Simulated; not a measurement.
# 1T-NiTe2 bilayer (AA) in a perpendicular field, part 3 of 3

What dipole does a perpendicular field induce in the 1T-NiTe2 bilayer (AA)? A positive field points along +c.

Plane-wave DFT, PBE-D3(BJ), built-in PAW (the session's first sound run).

So far. Step 7 (Atoms held, field -0.3 V/Å): The dipole is -0.223 e·Å.

**8. Response, atoms held**

This step: plane-wave DFT, PBE-D3(BJ), built-in PAW; response to a field along the normal, atoms held.

The dipoles give the slope, and the difference of two potentials shows where the field is screened.

This step gave:

```yaml
equivalent_conductor_thickness_p_eps_0ae: 10.78 Å
distance_between_the_outer_atoms: 7.910 Å
```

Dipole of the cell against applied field:

```
applied field (V/Å)  dipole of the cell (e·Å)
             -0.300                    -0.223
             -0.100                   -0.0743
              0.000                         0
              0.100                    0.0743
              0.500                     0.372
```

Local field over the applied field, running mean. From the potentials at -0.1 and 0.1 V/Å; running mean over 2.5 Å. The local field over applied field by z:

```
z (Å)  local field over applied field
    5                           0.987
    6                           0.926
    7                           0.699
    8                           0.353
    9                          0.0827
   10                         0.00752
   11                         0.00139
   12                         0.00548
   13                         0.00638
   14                         0.00540
   15                          8.7e-4
   16                         0.00966
   17                          0.0985
   18                           0.383
   19                           0.728
   20                           0.937
   21                           0.989
```

Electrons, planar mean, per unit field. The induced electron density by z:

```
z (Å)  induced electron density (e/Å³ per V/Å)
    5                                   6.1e-5
    6                                   3.8e-4
    7                                  0.00183
    8                                  0.00300
    9                                   4.4e-4
   10                                  -1.5e-4
   11                                   3.0e-5
   12                                  -3.4e-5
   13                                  -7.8e-6
   14                                   4.2e-5
   15                                  -7.6e-6
   16                                   6.0e-5
   17                                  -5.3e-4
   18                                 -0.00326
   19                                 -0.00161
   20                                  -3.2e-4
   21                                  -5.1e-5
```

By hand: between -0.1 and 0.1 V/Å the dipole changes by 0.1487 e·Å, a slope of 0.7433 e·Å²/V. A perfect conductor of thickness t has p = ε₀AEt, so t = 180.95 × 0.7433 / 12.472 = 10.78 Å (e/ε₀ = 180.95 V·Å, A in Å²).

The induced dipole is that of a conductor 10.78 Å thick.

**9. With spin-orbit coupling**

This step: plane-wave DFT, PBE, fully relativistic PAW with spin-orbit coupling.

Heavy atoms split their bands by spin-orbit coupling, so this run uses fully relativistic files and two-component states.

File input.yaml:

```yaml
crystal:
  lattice:
    - [3.7949016228, 0.0, 0.0]
    - [-1.8974508114, 3.2864812102, 0.0]
    - [0.0, 0.0, 25.9098038971]
  atoms:
    - { symbol: Te, position: [0.6666666667, 0.3333333333, 0.3473588621] }
    - { symbol: Ni, position: [0.0, 0.0, 0.399949536] }
    - { symbol: Te, position: [0.3333333333, 0.6666666667, 0.4505602727] }
    - { symbol: Te, position: [0.6666666667, 0.3333333333, 0.5494397273] }
    - { symbol: Ni, position: [0.0, 0.0, 0.600050464] }
    - { symbol: Te, position: [0.3333333333, 0.6666666667, 0.6526411379] }
kpoints:
  mp_grid: { grid: [12, 12, 1] }
  band_path: { path: [[0, 0, 0], [0.12, 0, 0]], npoints: 24 }
hamiltonian:
  xc: pbe
  pseudopotentials: { kind: paw_fr }
magnetization:
  noncollinear: true
  spin_orbit: true
scf:
  occupations: { method: fermi_dirac, width: 0.02585 }
  convergence: { dr2_threshold: 1.0e-09 }
efield:
  axis: 3
  dipole_correction: true
  ramp_position: 0.97
  ramp_width: 0.06
  amplitude: 0
output:
  write_potential: true
  write_density: true
  volumetric_format: npy
```

On the command line:

```bash
> dft run input.yaml --threads 4 --pin off --max-ram 6144MiB --backend cpu --events-out ev --progress --plain --runs-dir out
```

Numbers of over 12 decimals in the logs are rounded to 6 here.

Output:

```text
[...]
non-collinear run that drives no moment, with spin-orbit: no starting moment large enough to seed its density (crystal.atoms[].spin), no starting occupations that ask for one, no magnetisation constraint and no magnetic field, so the semilocal B_xc is pinned to zero
Crystal: 6 atoms, lattice volume = 323.144 Å³
Basis set: ecut = 420 eV, 6315 PW (Γ)
Bands: 120, of which v1, the nominal top of the filled ones, is band 100 counted from 1 (99 counted from 0)
Symmetry: 6 space group operations + 6 with time reversal
k-points: 19 of 144 (time reversal used)
Projection manifold: j_resolved (fully-relativistic pseudo-atomic orbitals)
[...]
SCF iter   1: F=—  HF=-39616.006469 eV  |F-HF|=—  |Δ(HF+E_count)|=         —  Δρ=9.51e-2  dr2=3.23e1  dr2_m=0.00e0 (ungated)  ethr=3.10e-3  |M|=0.00e0 ∫|m|=0.00e0 μB  |m|>n=0.0e0 m-floor=0.0e0 τ_xc=0.0e0  β_m=1.00  p=0.000 e·Å  D=1.56e-13 V/Å  ΔV_dip=-0.00 eV  dr2_dipole=2.25e-6  V_vac-E_F(+/−)=5.83/5.83 eV  ⟨swp⟩=10.8  Hψ=12486  notcnv=0  defer=107
[...]
spin=Noncollinear: LDOS preconditioning applied to the charge; magnetization (m_x, m_y, m_z) channels mix plain (no charge-response kernel on spin).
SCF iter   2: F=—  HF=-39622.706531 eV  |F-HF|=—  |Δ(HF+E_count)|=    6.70e0  Δρ=2.35e-1  dr2=1.39e2  dr2_m=0.00e0 (ungated)  ethr=3.10e-3  |M|=0.00e0 ∫|m|=0.00e0 μB  |m|>n=0.0e0 m-floor=0.0e0 τ_xc=0.0e0  β_m=0.30  p=-0.000 e·Å  D=-1.01e-4 V/Å  ΔV_dip=0.00 eV  dr2_dipole=1.09e-7  V_vac-E_F(+/−)=2.78/2.78 eV  ⟨swp⟩=4.0  Hψ=5216  notcnv=0  defer=236  recentre
[...]
spin=Noncollinear: Resta preconditioning applied to the charge; magnetization (m_x, m_y, m_z) channels mix plain (no charge-response kernel on spin).
SCF iter   3: F=—  HF=-39612.464810 eV  |F-HF|=—  |Δ(HF+E_count)|=    1.02e1  Δρ=3.39e-2  dr2=5.34e0  dr2_m=0.00e0 (ungated)  ethr=3.10e-3  |M|=0.00e0 ∫|m|=0.00e0 μB  |m|>n=0.0e0 m-floor=0.0e0 τ_xc=0.0e0  β_m=0.21  p=-0.000 e·Å  D=-1.01e-4 V/Å  ΔV_dip=0.00 eV  dr2_dipole=2.44e-5  V_vac-E_F(+/−)=5.23/5.23 eV  ⟨swp⟩=4.0  Hψ=5551  notcnv=0  defer=212
[...]
SCF iter  21: F=-39611.837891 eV  HF=-39611.837891 eV  |F-HF|=3.64e-11  |Δ(HF+E_count)|=    0.00e0  Δρ=5.56e-8  dr2=8.91e-12  dr2_m=0.00e0 (ungated)  ethr=1.00e-12  |M|=0.00e0 ∫|m|=0.00e0 μB  |m|>n=0.0e0 m-floor=0.0e0 τ_xc=0.0e0  p=-0.000 e·Å  D=-1.61e-9 V/Å  ΔV_dip=0.00 eV  dr2_dipole=2.68e-13  V_vac-E_F(+/−)=4.50/4.50 eV  ⟨swp⟩=15.8  Hψ=9551  notcnv=0
SCF 1 converged in 21 iterations: F = -39611.837891 eV  dr2 = 8.91e-12
[...]
SCF converged after 21 iterations
Magnetization: |M| = 0.0000 μB,  M = (+0.0000, +0.0000, +0.0000) μB
Absolute magnetization: 0.0000 μB (∫|m|)
  site 0: m = (+0.0000, +0.0000, +0.0000) μB, |m| = 0.0000 μB  (R = 1.06 Å)
  site 1: m = (+0.0000, +0.0000, +0.0000) μB, |m| = 0.0000 μB  (R = 1.05 Å)
  site 2: m = (+0.0000, +0.0000, +0.0000) μB, |m| = 0.0000 μB  (R = 1.05 Å)
  site 3: m = (+0.0000, +0.0000, +0.0000) μB, |m| = 0.0000 μB  (R = 1.05 Å)
  site 4: m = (+0.0000, +0.0000, +0.0000) μB, |m| = 0.0000 μB  (R = 1.05 Å)
  site 5: m = (+0.0000, +0.0000, +0.0000) μB, |m| = 0.0000 μB  (R = 1.06 Å)
Free energy (F): -39611.837891 eV
[...]
Internal energy: -39611.826459 eV  (E = F + TS)
E sigma→0 (E₀):  -39611.832175 eV
Entropy (-TS):   -0.011432 eV (-1.905 meV/atom)
Fermi energy:    2.615648 eV
Dipole field:    D = -0.000001 V/Å  (p = -0.000001 e·Å, saw-weighted, corrected)
Work function:   Φ+ = 4.5028 eV   Φ− = 4.5028 eV
[...]
--- Band table (eV; the first three rows and the last of 19) ---
  k-point 0: bands = [... 96 lower, 3.3473, 3.3473, 3.7213, 3.7213, 3.8481, 3.8481, 4.1403, 4.1403, ... 16 higher]
  k-point 1: bands = [... 96 lower, 2.8597, 2.8597, 3.4493, 3.4493, 3.7986, 3.7986, 3.9421, 3.9422, ... 16 higher]
  k-point 2: bands = [... 96 lower, 2.4026, 2.4026, 2.5849, 2.5849, 3.1853, 3.1853, 3.8096, 3.8096, ... 16 higher]
  k-point 18: bands = [... 96 lower, 1.0278, 1.0278, 1.1091, 1.1091, 2.4594, 2.4594, 2.5599, 2.5599, ... 16 higher]
```

Elapsed: 3.6 min, on 4 threads of Arm Neoverse V1, shared host; peak memory 3.5 GiB.

Numbers from this step:

| Property | Result |
| --- | --- |
| energy at zero smearing | -39611.8322 eV |
| work function, upper face | 4.503 eV |
| dipole along the normal | -9.81e-7 e·Å |

Electronic bands along the path, in eV, zero at the Fermi level:

```
  point  band 91  band 92  band 93  band 94  band 95  band 96  band 97  band 98
      Γ    -0.19    -0.19    -0.13    -0.13     0.33     0.33     0.73     0.73
halfway    -0.46    -0.46    -0.23    -0.23     0.19     0.19     0.40     0.40
    end    -0.92    -0.92    -0.49    -0.49    -0.27    -0.27     0.06     0.06
```

The work function of the upper face is 4.50 eV.

**10. With spin-orbit coupling, field 0.3 V/Å**

The same in a field along the normal.

input.yaml: that of step 9 with these lines changed.

```diff
@@ -27,5 +27,5 @@
   dipole_correction: true
-  ramp_position: 0.97
-  ramp_width: 0.06
-  amplitude: 0
+  ramp_position: 0.9617
+  ramp_width: 0.0766
+  amplitude: 0.3
 output:
```

Output:

```text
[...]
Crystal: 6 atoms, lattice volume = 323.144 Å³
Basis set: ecut = 420 eV, 6315 PW (Γ)
Bands: 120, of which v1, the nominal top of the filled ones, is band 100 counted from 1 (99 counted from 0)
Symmetry: 6 space group operations + 6 with time reversal
k-points: 19 of 144 (time reversal used)
[...]
k-point 0: bands = [... 96 lower, 3.3414, 3.3414, 3.7146, 3.7146, 3.8407, 3.8407, 4.1336, 4.1336, ... 16 higher]
  k-point 1: bands = [... 96 lower, 2.8508, 2.8568, 3.4420, 3.4445, 3.7913, 3.7937, 3.9343, 3.9373, ... 16 higher]
  k-point 2: bands = [... 96 lower, 2.3944, 2.3988, 2.5779, 2.5800, 3.1769, 3.1823, 3.8036, 3.8038, ... 16 higher]
  k-point 18: bands = [... 96 lower, 1.0154, 1.0289, 1.0983, 1.1084, 2.4487, 2.4583, 2.5490, 2.5592, ... 16 higher]
[key lines of the parts left out:]
SCF converged after 20 iterations
Magnetization: |M| = 0.0000 μB,  M = (+0.0000, +0.0000, +0.0000) μB
Free energy (F): -39611.871390 eV
Fermi energy:    2.609650 eV
Dipole field:    D = 0.125095 V/Å  (p = 0.223395 e·Å, saw-weighted, corrected)
```

Wall time 3.7 min (4 threads); peak memory 3.5 GiB; 14 min of CPU time.

This step gave:

```
energy at zero smearing : -39611.8657 eV
dipole along the normal : 0.2234 e·Å
```

The dipole is 0.223 e·Å.

**11. A changed input**

This step: plane-wave DFT, PBE-D3(BJ), built-in PAW, but for the change named below.

A run with a changed input: it repeats the earlier run at 0.1 V/Å with kpoints.mp_grid.grid from [12, 12, 1] to [8, 8, 1], hamiltonian.xc from pbe to revpbe, scf.occupations.width from 0.02585 removed and scf.occupations.method from fermi_dirac to tetrahedron.

input.yaml, the sections that differ from step 10:

```yaml
kpoints:
  mp_grid: { grid: [8, 8, 1] }
  band_path:
    path: [[0, 0, 0], [0.5, 0, 0], [0.33333333, 0.33333333, 0], [0, 0, 0]]
    npoints: 16
hamiltonian:
  xc: revpbe
  dispersion: d3bj
scf:
  occupations: { method: tetrahedron }
  convergence: { dr2_threshold: 1.0e-10 }
efield:
  axis: 3
  dipole_correction: true
  ramp_position: 0.9645
  ramp_width: 0.071
  amplitude: 0.1
# crystal, output: as in step 10
# magnetization: removed
```

Output:

```text
band count auto-derived: 61 (N_el = 100.0; filled up to band 50; 60 by the electrons, moments and atoms)
[...]
Crystal: 6 atoms, lattice volume = 323.144 Å³
Basis set: ecut = 420 eV, 6315 PW (Γ)
Bands: 61, of which v1, the nominal top of the filled ones, is band 50 counted from 1 (49 counted from 0)
Symmetry: 6 space group operations
k-points: 10 of 64 (time reversal used)
[...]
SCF iter   1: F=—  HF=-39641.533055 eV  |F-HF|=—  |Δ(HF+E_count)|=         —  Δρ=9.65e-2  dr2=3.28e1  ethr=3.10e-3  p=0.072 e·Å  D=4.05e-2 V/Å  ΔV_dip=-1.05 eV  dr2_dipole=3.02e-4  V_vac-E_F(+/−)=6.40/5.11 eV  ⟨swp⟩=9.4  Hψ=2784  notcnv=0  defer=5
[...]
SCF iter  20: F=-39637.352333 eV  HF=-39637.352333 eV  |F-HF|=7.28e-12  |Δ(HF+E_count)|=   2.57e-7  Δρ=1.31e-7  dr2=3.81e-11  ethr=1.00e-12  p=0.074 e·Å  D=4.16e-2 V/Å  ΔV_dip=-1.08 eV  dr2_dipole=3.05e-13  V_vac-E_F(+/−)=4.98/3.71 eV  ⟨swp⟩=9.2  Hψ=2265  notcnv=0
SCF 1 converged in 20 iterations: F = -39637.352333 eV  dr2 = 3.81e-11
[...]
SCF converged after 20 iterations
Stability not checked: this state was not tested for a lower state beside it, because cold or Methfessel-Paxton smearing, or corrected tetrahedra, fill the levels in a way that the test cannot read (fill_not_monotonic; see scf.lower_state_search)
Free energy (F): -39637.352333 eV
[...]
Internal energy: -39637.352201 eV  (E = F + TS)
E sigma→0 (E₀):  -39637.352333 eV
Entropy (-TS):   -0.000131 eV (-0.022 meV/atom)
Fermi energy:    2.722717 eV
Dipole field:    D = 0.041645 V/Å  (p = 0.074370 e·Å, saw-weighted, corrected)
Work function:   not extracted (applied field tilts the vacuum); planar V_es + V_field profile in the machine report
[...]
--- Band table (eV; the first three rows and the last of 10) ---
  k-point 0: bands = [... 46 lower, 2.7170, 3.1066, 3.1066, 3.8975, 4.0408, 4.0408, 4.3995, 4.3995, ... 7 higher]
  k-point 1: bands = [... 46 lower, 2.2274, 2.3026, 2.7523, 3.0535, 3.6341, 3.9480, 4.2567, 4.4638, ... 7 higher]
  k-point 2: bands = [... 46 lower, 1.5276, 1.5667, 1.9779, 2.5235, 2.6860, 3.7497, 4.1132, 4.4889, ... 7 higher]
  k-point 9: bands = [... 46 lower, 0.8702, 0.8995, 1.0924, 1.2447, 2.6299, 2.7863, 3.7533, 4.1705, ... 7 higher]
```

The job ended after 21 s (4 threads; peak memory 0.98 GiB; 84 s of CPU time).

```
                     quantity  this run  earlier run  difference
dipole along the normal (e·Å)   0.07437      0.07433      4.4e-5
```

The dipole moves by under 0.5 % or 5e-5 e·Å. The run took 20 SCF cycles against 16.

The change did no harm here.

**12. The same run with other settings: kpoints.mp_grid.grid = [15, 15, 1]**

This step: plane-wave DFT, PBE-D3(BJ), built-in PAW.

Another changed input: it repeats the earlier run at 0.1 V/Å with kpoints.mp_grid.grid from [12, 12, 1] to [15, 15, 1].

input.yaml: that of step 11 with these lines changed.

```diff
@@ -13,3 +13,3 @@
 kpoints:
-  mp_grid: { grid: [8, 8, 1] }
+  mp_grid: { grid: [15, 15, 1] }
   band_path:
@@ -18,6 +18,6 @@
 hamiltonian:
-  xc: revpbe
+  xc: pbe
   dispersion: d3bj
 scf:
-  occupations: { method: tetrahedron }
+  occupations: { method: fermi_dirac, width: 0.02585 }
   convergence: { dr2_threshold: 1.0e-10 }
```

Output:

```text
[...]
Crystal: 6 atoms, lattice volume = 323.144 Å³
Basis set: ecut = 420 eV, 6315 PW (Γ)
Bands: 60, of which v1, the nominal top of the filled ones, is band 50 counted from 1 (49 counted from 0)
Symmetry: 6 space group operations
k-points: 27 of 225 (time reversal used)
[...]
SCF iter   1: F=—  HF=-39606.909045 eV  |F-HF|=—  |Δ(HF+E_count)|=         —  Δρ=9.51e-2  dr2=3.23e1  ethr=3.10e-3  p=0.072 e·Å  D=4.05e-2 V/Å  ΔV_dip=-1.05 eV  dr2_dipole=4.06e-4  V_vac-E_F(+/−)=6.44/5.15 eV  ⟨swp⟩=11.1  Hψ=7605  notcnv=0  defer=1
[...]
SCF iter  15: F=-39602.751779 eV  HF=-39602.751779 eV  |F-HF|=7.28e-12  |Δ(HF+E_count)|=  4.00e-10  Δρ=4.28e-8  dr2=5.76e-12  ethr=1.00e-12  p=0.074 e·Å  D=4.17e-2 V/Å  ΔV_dip=-1.08 eV  dr2_dipole=6.52e-13  V_vac-E_F(+/−)=5.13/3.86 eV  ⟨swp⟩=2.6  Hψ=3330  notcnv=0
SCF 1 converged in 15 iterations: F = -39602.751779 eV  dr2 = 5.76e-12
[...]
SCF converged after 15 iterations
Free energy (F): -39602.751779 eV
[...]
Internal energy: -39602.742200 eV  (E = F + TS)
E sigma→0 (E₀):  -39602.746990 eV
Entropy (-TS):   -0.009580 eV (-1.597 meV/atom)
Fermi energy:    2.603767 eV
Dipole field:    D = 0.041650 V/Å  (p = 0.074380 e·Å, saw-weighted, corrected)
Work function:   not extracted (applied field tilts the vacuum); planar V_es + V_field profile in the machine report
[...]
--- Band table (eV; the first three rows and the last of 27) ---
  k-point 0: bands = [... 46 lower, 2.5987, 2.9894, 2.9894, 3.7682, 3.9315, 3.9315, 4.2877, 4.2877, ... 6 higher]
  k-point 1: bands = [... 46 lower, 2.4633, 2.6358, 2.8854, 3.5806, 3.9033, 3.9075, 4.0688, 4.3112, ... 6 higher]
  k-point 2: bands = [... 46 lower, 2.0709, 2.1418, 2.5945, 2.8390, 3.4381, 3.8237, 4.1471, 4.3536, ... 6 higher]
  k-point 26: bands = [... 46 lower, 0.8067, 0.8069, 1.0295, 1.0334, 2.4800, 2.4831, 3.8751, 3.8782, ... 6 higher]
```

Wall time 35 s (4 threads); peak memory 1 GiB; 2.3 min of CPU time.

This step gave:

```yaml
energy_at_zero_smearing: -39602.7470 eV
dipole_along_the_normal: 0.07438 e·Å
```

The electronic bands at the labelled points (eV, zero at the Fermi level):

```
  point  band 47  band 48  band 49  band 50  band 51  band 52  band 53  band 54
      Γ    -0.01     0.39     0.39     1.16     1.33     1.33     1.68     1.68
halfway    -1.19    -1.15    -0.74    -0.20    -0.03     1.03     1.39     1.77
      M    -2.09    -2.01    -1.98    -1.10     0.36     0.83     1.16     1.71
halfway    -1.96    -1.79    -1.63    -1.31     0.19     0.40     0.83     1.50
      K    -1.80    -1.80    -1.57    -1.57    -0.12    -0.12     1.27     1.27
halfway    -1.37    -1.32    -0.96    -0.42     0.42     0.61     0.81     1.73
      Γ    -0.01     0.39     0.39     1.16     1.33     1.33     1.68     1.68
```

```
                     quantity  this run  earlier run  difference
dipole along the normal (e·Å)   0.07438      0.07433      5.4e-5
```

The dipole moves by under 0.5 % or 5e-5 e·Å. The run took 15 SCF cycles against 16.

Of the bands kept, 5 cross the Fermi level on this path.

**13. Summary of results**

```
gap without field                          : none
work function, upper face                  : 4.54 eV
equivalent conductor thickness, atoms held : 10.8 Å
```

The induced dipole equals that of a perfect conductor 10.78 Å thick, while the outer atoms lie 7.91 Å apart. There is no gap over 0.03 eV, with or without the field. The main runs have no spin polarisation; a magnetic state could lie lower and would change these results. The field series itself is without spin-orbit coupling.

[Logs are printed without paths, hosts, clocks, repeated set-up lines and the standing remarks that a program may print on its own settings, such as how far it seeks lower states.]

[Hosts, paths, dates, database ids (printed as entryN), source tags and the programs' standing remarks are cut or masked in the printed files.]

[Maps of the electrostatic potential energy from the program leave out the sawtooth potential of an applied field or a dipole correction, so their vacuum need not be flat; planar profiles and work functions include it.]
